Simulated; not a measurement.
# SiC/Be2C/MgB2: a contact from a semiconductor to a metal

Wanted: barrier heights, local density of states and T(E) for SiC/Be2C/MgB2. The semiconductor is SiC zinc blende(111), undoped, with its far face capped by hydrogen, and the metal is MgB2 AlB2(0001), with Be2C fluorite(111) between them (whole trilayers). After relaxation the nearest pair at the metal is Mg–Be at 2.72 Å, at a slant. The common net has a side of 3.097 Å, which strains the semiconductor by +0.0 %, the layer between by +1.1 % and the metal by +0.9 %, against typed lattice constants near PBE's. The first steps treat the bulk crystals alone.

Program: an electronic-structure code. Level of theory: PBE DFT, plane waves, PAW files, in the first sound run; inputs show where later runs differ. Results are calculated unless marked as measured.

## 1. Starting point

Symmetry: F-43m, No. 216, cubic system. Conventional cell: a = 4.380 Å, b = 4.380 Å, c = 4.380 Å, α = 90.00°, β = 90.00°, γ = 90.00°. Nearest to Si lie 4 C at 1.90 Å. Nearest to C lie 4 Si at 1.90 Å. Farther neighbours are not listed.

## 2. The strained electrode, 6 atoms, electrode SiC zinc blende(111)

The electrode is held to the junction's net and relaxed along the normal; its spacing is used for the ideal lead layers.

The input, input.yaml:

```yaml
crystal:
  lattice:
    - [3.097, 0.0, 0.0]
    - [-1.5485, 2.6820806755, 0.0]
    - [0.0, 0.0, 7.5866014998]
  atoms:
    - { symbol: Si, position: [0.0, 0.0, 0.0] }
    - { symbol: C, position: [0.0, 0.0, 0.25] }
    - { symbol: Si, position: [0.3333333333, 0.6666666667, 0.3333333333] }
    - { symbol: C, position: [0.3333333333, 0.6666666667, 0.5833333333] }
    - { symbol: Si, position: [0.6666666667, 0.3333333333, 0.6666666667] }
    - { symbol: C, position: [0.6666666667, 0.3333333333, 0.9166666667] }
kpoints:
  mp_grid: { grid: [12, 12, 4] }
scf:
  occupations: { method: fermi_dirac, width: 0.1 }
  max_iter: 150
hamiltonian:
  xc: pbe
relax:
  f_tol: 0.01
  max_steps: 40
  cell: { fix: [a, b, angles] }
```

The run is started by

```bash
$ dft run input.yaml --threads 4 --pin off --max-ram 16384MiB --backend cpu --events-out ev --progress --plain --runs-dir out
```

Numbers of over 12 decimals in the logs are rounded to 6 here.

Output:

```text
Engine: dft, aarch64-unknown-linux-gnu
Pseudopotentials: kind: paw
Pseudopotential: Si, paw, valence charge 4, recommended cutoff 420 eV (normal), Si.paw
Pseudopotential: C, paw, valence charge 4, recommended cutoff 420 eV (normal), C.paw
Functional definition: PBE
  parameter kappa = 0.804
  parameter beta = 0.066725
  exchange = pbe_x(kappa = kappa, mu = beta*pi^2/3)
  correlation = pbe_c(beta = beta)
Crystal: 6 atoms, lattice volume = 63.017 Å³
Basis set: ecut = 420 eV, 1225 PW (Γ), exchange–correlation on 48×48×108 points (8 copies of the dense FFT grid, shifted against one another)
Bands: 18, of which v1, the nominal top of the filled ones, is band 12 counted from 1 (11 counted from 0)
Symmetry: 18 space group operations
Space group: R3m (ITA 160), of the structure as read, at distance tolerance 4.0e-5 Å
k-points: 69 of 576 (time reversal used)
Non-local potential: Si, projectors of the file, l = 0: 2, l = 1: 2, l = 2: 2
Non-local potential: C, projectors of the file, l = 0: 2, l = 1: 2, l = 2: 1
PAW form: soft (Blöchl's): semilocal exchange-correlation on the pseudo side does not see the compensation charge
PAW one-centre angular grid: Si, 110 points (default); XC on 64 Gauss nodes
PAW one-centre angular grid: C, 110 points (default); XC on 64 Gauss nodes
Initial density: superposition of atomic densities (neutral atoms: chi_scale 0, normalization atom), corrected by the library's trained network
Initial wavefunctions: pseudopotential atomic-orbital guess
Functional: x = pbe(κ = 0.804, μ = 0.219515), c = pbe(β = 0.066725)
SCF iter   1: F=—  HF=-2661.480583 eV  |F-HF|=—  |Δ(HF+E_count)|=         —  Δρ=2.38e-3  dr2=3.80e-3  ethr=1.77e-3  ⟨swp⟩=5.7  Hψ=7146  notcnv=0
preconditioner: auto → none  [insulator: Δε(μ)=1.348 eV  Ē_g=11.854 eV  σ=0.100 eV  W_gap=1.00  n_scr=4 (ndim 8)  ℏωp=22.9 eV  f_vac=0.000  D(μ)=0.00/eV (n_scr^D=0)  ε∞_Penn≈4.7]
SCF iter   2: F=—  HF=-2661.480514 eV  |F-HF|=—  |Δ(HF+E_count)|=   6.86e-5  Δρ=5.54e-4  dr2=5.85e-5  ethr=1.58e-5  ⟨swp⟩=2.3  Hψ=2590  notcnv=0
SCF iter   3: F=—  HF=-2661.480679 eV  |F-HF|=—  |Δ(HF+E_count)|=   1.65e-4  Δρ=2.58e-4  dr2=1.20e-5  ethr=2.44e-7  ⟨swp⟩=2.8  Hψ=1980  notcnv=0
iter 4 did not close the SCF: its close was put off for the readings that it lacked (scf_convergence_deferred on its scf_iter line)
SCF iter   4: F=-2661.480725 eV  HF=-2661.480725 eV  |F-HF|=1.88e-7  |Δ(HF+E_count)|=   4.61e-5  Δρ=1.36e-5  dr2=5.17e-8  ethr=5.01e-8  ⟨swp⟩=2.0  Hψ=1946  notcnv=0
iter 5 did not close the SCF: its close was put off for the readings that it lacked (scf_convergence_deferred on its scf_iter line)
SCF iter   5: F=-2661.480725 eV  HF=-2661.480725 eV  |F-HF|=7.41e-10  |Δ(HF+E_count)|=   2.12e-7  Δρ=1.49e-6  dr2=9.24e-10  ethr=2.16e-10  ⟨swp⟩=2.0  Hψ=1968  notcnv=0
SCF iter   6: F=-2661.480725 eV  HF=-2661.480725 eV  |F-HF|=3.09e-11  |Δ(HF+E_count)|=  8.72e-10  Δρ=2.40e-7  dr2=2.16e-11  ethr=3.85e-12  ⟨swp⟩=1.4  Hψ=3467  notcnv=0
SCF 1 converged in 6 iterations: F = -2661.480725 eV  dr2 = 2.16e-11
  greatest PAW one-centre occupation: 0.643 electrons in one spin orbital (limit 2), on the C atom at site 5 (counted from 0), in its partial waves of l = 0
relax step   1: F+E_penalty+E_count = -2661.48072521 eV  Δ(F+E_penalty+E_count) = +0.000e0 eV  max|allowed force component| = 6.019e-4 eV/Å  Δτ_max = 0.0000 Å  P = -0.028 GPa  Ω = 63.017 Å³  fix = [a, b, alpha, beta, gamma]  reactions: a -0.015, b -0.015 GPa  (6 SCF iters, dr2 threshold 1.00e-7 eV, accepted)
Crystal: 6 atoms, lattice volume = 63.013 Å³
Initial density: handed on by an earlier stage of this run
Initial wavefunctions: those handed on with the density
iter 1 solved again at ethr=1.37e-9 eV; its pass at ethr=3.10e-3 eV (dr2=3.29e-7 eV) is discarded
SCF iter   1: F=—  HF=-2661.480711 eV  |F-HF|=—  |Δ(HF+E_count)|=         —  Δρ=2.20e-5  dr2=3.34e-7  ethr=1.37e-9  ⟨swp⟩=2.7  Hψ=6870  notcnv=0
preconditioner: auto → none  [insulator: Δε(μ)=1.373 eV  Ē_g=11.864 eV  σ=0.100 eV  W_gap=1.00  n_scr=4 (ndim 8)  ℏωp=22.9 eV  f_vac=0.000  D(μ)=0.00/eV (n_scr^D=0)  ε∞_Penn≈4.7]
SCF iter   2: F=—  HF=-2661.480735 eV  |F-HF|=—  |Δ(HF+E_count)|=   2.39e-5  Δρ=5.92e-6  dr2=1.72e-8  ethr=1.37e-9  ⟨swp⟩=2.0  Hψ=2070  notcnv=0
iter 3 did not close the SCF: its close was put off for the readings that it lacked (scf_convergence_deferred on its scf_iter line)
SCF iter   3: F=-2661.480735 eV  HF=-2661.480735 eV  |F-HF|=8.64e-11  |Δ(HF+E_count)|=   4.45e-9  Δρ=1.91e-6  dr2=1.30e-9  ethr=7.19e-11  ⟨swp⟩=2.1  Hψ=2054  notcnv=0
iter 4 did not close the SCF: its close was put off for the readings that it lacked (scf_convergence_deferred on its scf_iter line)
SCF iter   4: F=-2661.480735 eV  HF=-2661.480735 eV  |F-HF|=1.64e-11  |Δ(HF+E_count)|=  2.50e-11  Δρ=3.09e-7  dr2=2.37e-11  ethr=5.40e-12  ⟨swp⟩=2.0  Hψ=2072  notcnv=0
iter 5 did not close the SCF: its close was put off for the readings that it lacked (scf_convergence_deferred on its scf_iter line)
SCF iter   5: F=-2661.480735 eV  HF=-2661.480735 eV  |F-HF|=9.09e-13  |Δ(HF+E_count)|=  1.86e-11  Δρ=2.91e-8  dr2=3.26e-13  ethr=1.00e-12  ⟨swp⟩=1.0  Hψ=1242  notcnv=0
iter 6 did not close the SCF: its close was put off for the readings that it lacked (scf_convergence_deferred on its scf_iter line)
SCF iter   6: F=-2661.480735 eV  HF=-2661.480735 eV  |F-HF|=4.55e-13  |Δ(HF+E_count)|=  4.55e-13  Δρ=5.73e-9  dr2=1.10e-14  ethr=1.00e-12  ⟨swp⟩=1.0  Hψ=1242  notcnv=0
SCF iter   7: F=-2661.480735 eV  HF=-2661.480735 eV  |F-HF|=0.00e0  |Δ(HF+E_count)|=  1.36e-12  Δρ=1.24e-9  dr2=7.56e-16  ethr=1.00e-12  ⟨swp⟩=1.0  Hψ=2760  notcnv=0
SCF 2 converged in 7 iterations: F = -2661.480735 eV  dr2 = 7.56e-16
relax step   2: F+E_penalty+E_count = -2661.48073472 eV  Δ(F+E_penalty+E_count) = -9.504e-6 eV  max|allowed force component| = 1.022e-3 eV/Å  Δτ_max = 0.0000 Å  P = -0.011 GPa  Ω = 63.013 Å³  energy of the carried Pulay correction = +8.637e-6 eV  fix = [a, b, alpha, beta, gamma]  reactions: a -0.010, b -0.010 GPa  (7 SCF iters, dr2 threshold 7.10e-9 eV, accepted)
Initial wavefunctions: pseudopotential atomic-orbital guess (no wavefunctions were taken with the density)
iter 1 solved again at ethr=7.88e-8 eV; its pass at ethr=3.10e-3 eV (dr2=1.89e-5 eV) is discarded
SCF iter   1: F=—  HF=-2661.480711 eV  |F-HF|=—  |Δ(HF+E_count)|=         —  Δρ=4.10e-6  dr2=4.73e-9  ethr=7.88e-8  ⟨swp⟩=3.0  Hψ=10492  notcnv=0
eigensolver tolerance schedule: the retry pair's looser diagonalisation over-reported the residual by 3996.91 of it (diagonalisation noise at 0.11 of the residual, at the tolerance the schedule requests for it); recorded, not acted on — ethr = c·dr2/N_el stays at c = 1.0e-1
SCF iter   2: F=—  HF=-2661.480735 eV  |F-HF|=—  |Δ(HF+E_count)|=   2.40e-5  Δρ=2.24e-6  dr2=1.79e-9  ethr=1.97e-11  ⟨swp⟩=3.0  Hψ=2815  notcnv=0
SCF iter   3: F=—  HF=-2661.480735 eV  |F-HF|=—  |Δ(HF+E_count)|=  2.13e-10  Δρ=1.44e-6  dr2=6.54e-10  ethr=7.44e-12  ⟨swp⟩=1.0  Hψ=1242  notcnv=0
SCF iter   4: F=—  HF=-2661.480735 eV  |F-HF|=—  |Δ(HF+E_count)|=  4.27e-11  Δρ=9.20e-7  dr2=2.44e-10  ethr=2.73e-12  ⟨swp⟩=1.0  Hψ=1242  notcnv=0
SCF iter   5: F=—  HF=-2661.480735 eV  |F-HF|=—  |Δ(HF+E_count)|=  1.82e-12  Δρ=7.00e-7  dr2=1.37e-10  ethr=1.02e-12  ⟨swp⟩=1.0  Hψ=1242  notcnv=0
SCF iter   6: F=—  HF=-2661.480735 eV  |F-HF|=—  |Δ(HF+E_count)|=  9.09e-13  Δρ=5.39e-7  dr2=8.16e-11  ethr=1.00e-12  ⟨swp⟩=1.0  Hψ=1242  notcnv=0
iter 7 did not close the SCF: its close was put off for the readings that it lacked (scf_convergence_deferred on its scf_iter line)
SCF iter   7: F=-2661.480735 eV  HF=-2661.480735 eV  |F-HF|=1.82e-12  |Δ(HF+E_count)|=  9.09e-13  Δρ=2.86e-7  dr2=2.31e-11  ethr=1.00e-12  ⟨swp⟩=1.0  Hψ=1242  notcnv=0
iter 8 did not close the SCF: its close was put off for the readings that it lacked (scf_convergence_deferred on its scf_iter line)
SCF iter   8: F=-2661.480735 eV  HF=-2661.480735 eV  |F-HF|=4.55e-13  |Δ(HF+E_count)|=  9.09e-13  Δρ=1.04e-7  dr2=3.04e-12  ethr=1.00e-12  ⟨swp⟩=1.0  Hψ=1242  notcnv=0
iter 9 did not close the SCF: its close was put off for the readings that it lacked (scf_convergence_deferred on its scf_iter line)
SCF iter   9: F=-2661.480735 eV  HF=-2661.480735 eV  |F-HF|=4.55e-13  |Δ(HF+E_count)|=  9.09e-13  Δρ=3.64e-8  dr2=3.63e-13  ethr=1.00e-12  ⟨swp⟩=1.0  Hψ=1242  notcnv=0
iter 10 did not close the SCF: its close was put off for the readings that it lacked (scf_convergence_deferred on its scf_iter line)
SCF iter  10: F=-2661.480735 eV  HF=-2661.480735 eV  |F-HF|=1.36e-12  |Δ(HF+E_count)|=  4.55e-13  Δρ=3.81e-10  dr2=8.67e-17  ethr=1.00e-12  ⟨swp⟩=1.0  Hψ=1242  notcnv=0
SCF iter  11: F=-2661.480735 eV  HF=-2661.480735 eV  |F-HF|=9.09e-13  |Δ(HF+E_count)|=  9.09e-13  Δρ=4.02e-10  dr2=8.26e-17  ethr=1.00e-12  ⟨swp⟩=1.0  Hψ=2766  notcnv=0
SCF 3 converged in 11 iterations: F = -2661.480735 eV  dr2 = 8.26e-17
relax step   3: F+E_penalty+E_count = -2661.48073472 eV  Δ(F+E_penalty+E_count) = +2.274e-12 eV  max|allowed force component| = 1.022e-3 eV/Å  Δτ_max = 0.0000 Å  P = -0.012 GPa  Ω = 63.013 Å³  fix = [a, b, alpha, beta, gamma]  reactions: a -0.011, b -0.011 GPa  stress off target by 1.37e-2 GPa on what of the cell is left free  SCF on the basis re-selected at this cell (its energy is not comparable with the rows above)  (11 SCF iters)
basis re-selected at this cell: Δ(F+E_penalty+E_count) = +2.274e-12 eV, ΔP = -0.000 GPa vs the last step (what re-selecting the basis moved, of the pressure what is left beyond the Pulay correction that the steps carried, after the strain that the cell walked since its last selection, with what the two solves' SCF thresholds leave and, on support functions, any second-order correction that the steps lacked; it is no  [...]
SCF converged after 11 iterations
Free energy (F): -2661.480735 eV
Harris-Foulkes:  -2661.480735 eV  (|F-HF|=9.09e-13)
Internal energy: -2661.480680 eV  (E = F + TS)
E sigma→0 (E₀):  -2661.480708 eV
Entropy (-TS):   -0.000054 eV (-0.009 meV/atom)
Fermi energy:    10.071551 eV
--- Per-component energies (eV) ---
  E_band       = 82.509951
  E_kinetic    = 404.742827
  E_local      = -315.956988  (includes V_loc(G=0)·N_el)
  E_nonlocal   = 154.990211
  E_hartree    = 96.611039
  E_xc         = -315.708293
  E_vxc        = -327.066085  (∫ρ·V_xc dr)
  E_paw        = -1836.062422  (= ΣΔE_a)
  E_vpaw       = -27.422126  (= ΣTr[D̂ρ^β])
  E_aug_tail   = 0.000034  (compensation charges beyond the density's cutoff)
  E_ewald      = -850.097088
  E_smearing   = -0.000054  (= −TS)
  E_closure    = 0.000000  (closes the sum)
  Σ components = -2661.480735   (vs F -2661.480735, Δ=0.00e0)
--- Forces (eV/Å), atoms counted from 1 ---
  atom   1  Si    -0.00000000     0.00000000     0.00102225
  atom   2  C      0.00000000    -0.00000000    -0.00102214
  atom   3  Si    -0.00000000     0.00000000     0.00102225
  atom   4  C      0.00000000    -0.00000000    -0.00102214
  atom   5  Si    -0.00000000     0.00000000     0.00102225
  atom   6  C      0.00000000    -0.00000000    -0.00102214
  max |Σ_I F_I| component: 3.54e-7 eV/Å
--- Stress (GPa, compression-positive) ---
       -0.010601       0.000000      -0.000000
        0.000000      -0.010601      -0.000000
       -0.000000      -0.000000      -0.013740
  P = ⅓ Tr σ = -0.0116 GPa (-0.116 kbar)
--- Relaxed structure (2 steps of the walk, 2 accepted, 1 SCFs on fresh bases) ---
  F+E_penalty+E_count = -2661.48073472 eV   max|allowed force component| = 1.022e-3 eV/Å   (the final SCF, on the basis selected at the relaxed cell)
  cell:  # Å, volume = 63.0125 Å³
    - [3.097000, 0, 0]
    - [-1.548500, 2.682081, 0]
    - [0, 0, 7.586017]
  atoms:
    - { symbol: Si, position: [0, 0, -3.873759538431512e-6] }
    - { symbol: C, position: [0, 0, 0.250004] }
    - { symbol: Si, position: [0.333333, 0.666667, 0.333329] }
    - { symbol: C, position: [0.333333, 0.666667, 0.583337] }
    - { symbol: Si, position: [0.666667, 0.333333, 0.666663] }
    - { symbol: C, position: [0.666667, 0.333333, 0.916671] }
```

The job ended after 5.6 s (4 threads of Arm Neoverse V2, shared host; peak memory 0.43 GiB; 20 s of CPU time).

Little changed from the start: no atom moved by 0.005 Å and no cell edge by 0.1 %.

Numbers from this step:

```
free energy  : -2661.4807 eV
Fermi energy : 10.07 eV
pressure     : -0.01165 GPa
```

## 3. Layer spacing of the electrode, 3 atoms, electrode MgB2 AlB2(0001)

System of this step: MgB2. Symmetry: P6/mmm, No. 191, hexagonal system. The conventional cell has a = 3.097 Å, b = 3.097 Å, c = 3.508 Å, α = 90.00°, β = 90.00°, γ = 120.00°. Mg has 12 B at 2.50 Å nearest. Nearest to B lie 3 B at 1.79 Å and 6 Mg at 2.50 Å. Farther neighbours are not listed.

The electrode is held to the junction's net and relaxed along the normal; its spacing is used for the ideal lead layers.

input.yaml, the sections that differ from step 2:

```yaml
crystal:
  lattice:
    - [3.097, 0.0, 0.0]
    - [-1.5485, 2.6820806755, 0.0]
    - [0.0, 0.0, 3.5082680782]
  atoms:
    - { symbol: Mg, position: [0.0, 0.0, 0.0] }
    - { symbol: B, position: [0.3333333333, 0.6666666667, 0.5] }
    - { symbol: B, position: [0.6666666667, 0.3333333333, 0.5] }
kpoints:
  mp_grid: { grid: [12, 12, 9] }
# scf, hamiltonian, relax: as in step 2
```

Output:

```text
[...]
Crystal: 3 atoms, lattice volume = 29.141 Å³
Basis set: ecut = 420 eV, 563 PW (Γ), exchange–correlation on 48×48×48 points (8 copies of the dense FFT grid, shifted against one another)
Bands: 12, of which v1, the nominal top of the filled ones, is band 8 counted from 1 (7 counted from 0)
Symmetry: 24 space group operations
[...]
k-points: 95 of 1296
[...]
SCF iter   1: F=—  HF=-2236.030635 eV  |F-HF|=—  |Δ(HF+E_count)|=         —  Δρ=1.15e-3  dr2=2.32e-4  ethr=1.77e-3  ⟨swp⟩=5.0  Hψ=6020  notcnv=0
[...]
SCF iter   6: F=-2236.031486 eV  HF=-2236.031486 eV  |F-HF|=1.87e-8  |Δ(HF+E_count)|=   1.10e-7  Δρ=9.42e-6  dr2=1.14e-8  ethr=6.25e-10  ⟨swp⟩=4.0  Hψ=3736  notcnv=0
SCF 1 converged in 6 iterations: F = -2236.031486 eV  dr2 = 1.14e-8
[...]
relax step   1: F+E_penalty+E_count = -2236.03148586 eV  Δ(F+E_penalty+E_count) = +0.000e0 eV  max|allowed force component| = 1.943e-16 eV/Å  Δτ_max = 0.0000 Å  P = -1.873 GPa  Ω = 29.141 Å³  fix = [a, b, alpha, beta, gamma]  reactions: a -3.032, b -3.032 GPa  (6 SCF iters, dr2 threshold 1.00e-7 eV, accepted)
Crystal: 3 atoms, lattice volume = 29.187 Å³
[...]
SCF iter   2: F=-2236.031508 eV  HF=-2236.031508 eV  |F-HF|=9.10e-8  |Δ(HF+E_count)|=   2.05e-5  Δρ=3.60e-5  dr2=1.77e-7  ethr=1.87e-9  ⟨swp⟩=3.6  Hψ=4404  notcnv=0
SCF 2 converged in 2 iterations: F = -2236.031508 eV  dr2 = 1.77e-7
relax step   2: F+E_penalty+E_count = -2236.03150784 eV  Δ(F+E_penalty+E_count) = -2.198e-5 eV  max|allowed force component| = 2.660e-16 eV/Å  Δτ_max = 0.0000 Å  P = -2.040 GPa  Ω = 29.187 Å³  energy of the carried Pulay correction = -4.604e-5 eV  fix = [a, b, alpha, beta, gamma]  reactions: a -3.076, b -3.076 GPa  (2 SCF iters, dr2 threshold 3.00e-7 eV, accepted)
[...]
SCF iter   5: F=-2236.031558 eV  HF=-2236.031558 eV  |F-HF|=1.82e-12  |Δ(HF+E_count)|=  8.28e-11  Δρ=1.09e-7  dr2=1.32e-12  ethr=1.00e-12  ⟨swp⟩=5.5  Hψ=4479  notcnv=0
SCF 3 converged in 5 iterations: F = -2236.031558 eV  dr2 = 1.32e-12
relax step   3: F+E_penalty+E_count = -2236.03155826 eV  Δ(F+E_penalty+E_count) = -5.042e-5 eV  max|allowed force component| = 2.660e-16 eV/Å  Δτ_max = 0.0000 Å  P = -2.039 GPa  Ω = 29.187 Å³  fix = [a, b, alpha, beta, gamma]  reactions: a -3.076, b -3.076 GPa  stress off target by 3.61e-2 GPa on what of the cell is left free  SCF on the basis re-selected at this cell (its energy is not comparable with the rows above)  (5 SCF iters)
basis re-selected at this cell: Δ(F+E_penalty+E_count) = -5.042e-5 eV, ΔP = +0.001 GPa vs the last step (what re-selecting the basis moved, of the pressure what is left beyond the Pulay correction that the steps carried, after the strain that the cell walked since its last selection, with what the two solves' SCF thresholds leave and, on support functions, any second-order correction that the steps lacked; it is no m [...]
SCF converged after 5 iterations
Free energy (F): -2236.031558 eV
[...]
Internal energy: -2236.010848 eV  (E = F + TS)
E sigma→0 (E₀):  -2236.021203 eV
Entropy (-TS):   -0.020710 eV (-6.903 meV/atom)
Fermi energy:    9.130030 eV
[...]
--- Stress (GPa, compression-positive) ---
       -3.076475      -0.000000       0.000000
       -0.000000      -3.076475       0.000000
        0.000000       0.000000       0.036094
  P = ⅓ Tr σ = -2.0390 GPa (-20.390 kbar)
--- Relaxed structure (2 steps of the walk, 2 accepted, 1 SCFs on fresh bases) ---
[...]
cell:  # Å, volume = 29.1868 Å³
    - [3.097000, 0, 0]
    - [-1.548500, 2.682081, 0]
    - [0, 0, 3.513765]
  atoms:
    - { symbol: Mg, position: [0, 0, 0] }
    - { symbol: B, position: [0.333333, 0.666667, 0.5] }
    - { symbol: B, position: [0.666667, 0.333333, 0.5] }
```

Wall time 1.2 s (4 threads); peak memory 0.32 GiB; 3.9 s of CPU time.

Relaxation path:

| step | energy less that of the first step (eV) | largest force component (eV/Å) | pressure (GPa) | volume (Å³) |
| --- | --- | --- | --- | --- |
| 1 | 0.0000 | 0.0000 | -1.87 | 29.14 |
| 2 | 0.0000 | 0.0000 | -2.04 | 29.19 |
| 3* | -0.0001 | 0.0000 | -2.04 | 29.19 |

Relaxation steps marked * repeat the geometry before them on a plane-wave basis chosen anew for their cell, so energy and pressure can jump there.

Forces are held to the 24 operations that the run works with; a distortion that breaks them can't arise in this run.

| conventional cell, symmetrised | before | after | change |
| --- | --- | --- | --- |
| a (Å) | 3.097 | 3.097 | -0.0 % |
| b (Å) | 3.097 | 3.097 | -0.0 % |
| c (Å) | 3.508 | 3.514 | +0.2 % |
| volume (Å³/atom) | 9.71 | 9.73 | +0.2 % |

Final coordinates:

```cif
data_structure
_symmetry_space_group_name_H-M 'P 1'
_symmetry_Int_Tables_number 1
_cell_length_a 3.0970
_cell_length_b 3.0970
_cell_length_c 3.5138
_cell_angle_alpha 90.000
_cell_angle_beta 90.000
_cell_angle_gamma 120.000
_cell_volume 29.19
loop_
_atom_site_label
_atom_site_type_symbol
_atom_site_fract_x
_atom_site_fract_y
_atom_site_fract_z
_atom_site_occupancy
Mg1 Mg 0.00000 0.00000 0.00000 1
B2 B 0.33333 0.66667 0.50000 1
B3 B 0.66667 0.33333 0.50000 1
```

This step gave:

- free energy: -2236.0316 eV
- Fermi energy: 9.130 eV
- pressure: -2.039 GPa

(Continued in part 2 of 5.)

[Logs are printed without paths, hosts, clocks, repeated set-up lines and the standing remarks that a program may print on its own settings, such as how far it seeks lower states.]

[Hosts, paths, dates, database ids (printed as entryN), source tags and the programs' standing remarks are cut or masked in the printed files.]
